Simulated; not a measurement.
# Squeezing and shearing random alloy of the zinc-blende GaAs-InAs line, x = 0.625 (64 atoms): runs compared

Aim: relax random alloy of the zinc-blende GaAs-InAs line, x = 0.625 (64 atoms), then change its volume and shape to read moduli from the stress.

Computed with an electronic-structure code: Kohn-Sham DFT, revPBE, PAW (set soft_2), plane waves.

## (1) The cell as built

The cell holds 64 atoms: 20 In, 32 As and 12 Ga. Its edges and angles: a = 12.050 Å, b = 12.050 Å, c = 12.050 Å, α = 90.0°, β = 90.0°, γ = 90.0°. It derives from GaAs and InAs. Zinc-blende GaAs-InAs: 64 atoms, 20 of 32 Ga sites given to In at random, cell and internal coordinates interpolated linearly between the end members (Vegard's rule); not relaxed, displaced by a Gaussian of 0.02 Å. Lattice constants are starting values near those of PBE.

What the set-up can't give: Sampling is at Γ alone.

## (2) The reference run

The reference is a single point at the end of the relaxation.

Every strained cell starts from the geometry of this run, and its atoms are relaxed with the cell held.

Its input, with most atom lines left out:

```yaml
crystal:
  lattice:
    - [12.19337, -0.04951, 0.07709]
    - [-0.04951, 12.24513, 0.05047]
    - [0.07709, 0.05047, 12.18679]
  atoms:
    - { symbol: In, position: [0.00257, 0.99611, 0.00112] }
    - { symbol: As, position: [0.12618, 0.12245, 0.12741] }
    - { symbol: In, position: [0.001, 0.25121, 0.25006] }
    - { symbol: As, position: [0.13221, 0.36398, 0.38343] }
    - { symbol: In, position: [0.25321, 0.99607, 0.25245] }
    - { symbol: As, position: [0.37317, 0.12211, 0.38952] }
    - { symbol: In, position: [0.25087, 0.25154, 0.99448] }
    [... atom lines 8 to 64 left out ...]
kpoints:
  mp_grid: { grid: [1, 1, 1] }
hamiltonian:
  xc: revpbe
scf:
  occupations: { method: gaussian, width: 0.025 }
output:
  forces: true
  stress: true
  populations: intrinsic
  dos:
    method: { smearing: { sigma: 0.08 } }
    de: 0.1
    projected: { site_lists: { As: [As], Ga: [Ga], In: [In] } }
  eigenvalues: true
  write_density: true
  write_potential: true
  volumetric_format: npy
  elf: true
```

```
free energy per atom   : -4891.6326 eV/atom
r.m.s. force component : 0.00753 eV/Å
pressure               : -0.01337 GPa
```

The highest filled and lowest empty levels lie only 0.13 eV apart (at Γ alone), which on so few k-points needn't be a gap.

## (3) The runs

Each row is one run, on 4 threads of Arm Neoverse V2, shared host. The free energy is the program's total, comparable only between runs with the same functional, potentials and atoms.

| run | atoms | outcome | ionic steps, all passes | free energy (eV) | time | host memory (GiB) |
| --- | --- | --- | --- | --- | --- | --- |
| Single point at the start | 64 | converged | - | -313061.506 | 37 s | 2.6 |
| Cell and atoms relaxed | 64 | converged | 10 | -313064.484 | 4.9 min | 2.8 |
| Single point at the relaxed geometry | 64 | converged | - | -313064.484 | 39 s | 2.9 |
| Volume -3 % | 64 | converged | 2 | -313064.231 | 47 s | 2.7 |
| Volume +3 % | 64 | converged | 2 | -313064.250 | 54 s | 2.9 |
| Volume -6 % | 64 | converged | 3 | -313063.410 | 76 s | 2.6 |
| Volume +6 % | 64 | converged | 3 | -313063.615 | 91 s | 3.0 |
| Volume -10 % | 64 | converged | 3 | -313061.259 | 72 s | 2.6 |
| Stretched by 1 % along x | 64 | converged | 2 | -313064.447 | 52 s | 2.9 |
| Compressed by 1 % along x | 64 | converged | 2 | -313064.449 | 50 s | 2.8 |
| Sheared by 2 % in xy | 64 | converged | 5 | -313064.445 | 2.2 min | 2.9 |

In some runs the program notes that the SCF threshold is loose for the stress.

## (4) Pressure against volume

Atoms are relaxed at each volume, in the scaled cell.

| volume change (%) | volume (Å³/atom) | energy change (meV/atom) | pressure (GPa) | largest move on relaxing (Å) | bonds |
| --- | --- | --- | --- | --- | --- |
| -10 | 25.586 | 50.39 | 6.13 | 0.04 | 128 |
| -6 | 26.723 | 16.78 | 3.35 | 0.02 | 128 |
| -3 | 27.576 | 3.95 | 1.54 | 0.00 | 128 |
| +0 | 28.429 | 0.00 | -0.01 | - | 128 |
| +3 | 29.282 | 3.66 | -1.32 | 0.00 | 128 |
| +6 | 30.135 | 13.59 | -2.40 | 0.01 | 128 |

## (5) Uniaxial strain and shear

Stress (GPa, compression positive) less that of the relaxed cell, atoms relaxed:

| strain | xx | yy | zz | xy | energy change (meV/atom) |
| --- | --- | --- | --- | --- | --- |
| stretched by 1 % along x | -0.640 | -0.361 | -0.388 | 0.023 | 0.59 |
| compressed by 1 % along x | 0.648 | 0.387 | 0.425 | -0.018 | 0.55 |
| sheared by 2 % in xy | -0.063 | 0.118 | -0.008 | -0.319 | 0.61 |

## (6) Outcome

The bulk modulus, from the slope of pressure against ln V over the three points nearest the relaxed volume, is 47.8 GPa; a quadratic over all points gives a pressure derivative of about 4.3. In the Cartesian axes of the cell, finite differences give C11 = 64.4, C12 = 37.4, C13 = 40.6 and C66 = 16.0 GPa (the shear of 2 % is the engineering strain, εxy = 0.01). The mean of C11, C12 and C13, which equals the bulk modulus in a cubic or isotropic solid, is 47.5 GPa: it agrees with the bulk modulus within 10 %.

Caveats: Strains are finite and relaxations stop at the force tolerance of the input, which can leave moduli too stiff; they are those of a static cell at zero temperature. Volumes are changed with the cell's shape held, so in an anisotropic solid the modulus lies over the one under free hydrostatic load. The program notes that the SCF threshold of the relaxations is loose for the stress. The host structure and its lattice constant were typed by rule, without a check against the phase diagram.

The DFT runs together took 16 min of wall time.

[Logs are printed without paths, hosts, clocks, repeated set-up lines and the standing remarks that a program may print on its own settings, such as how far it seeks lower states.]

[Hosts, paths, dates, database ids (printed as entryN), source tags and the programs' standing remarks are cut or masked in the printed files.]
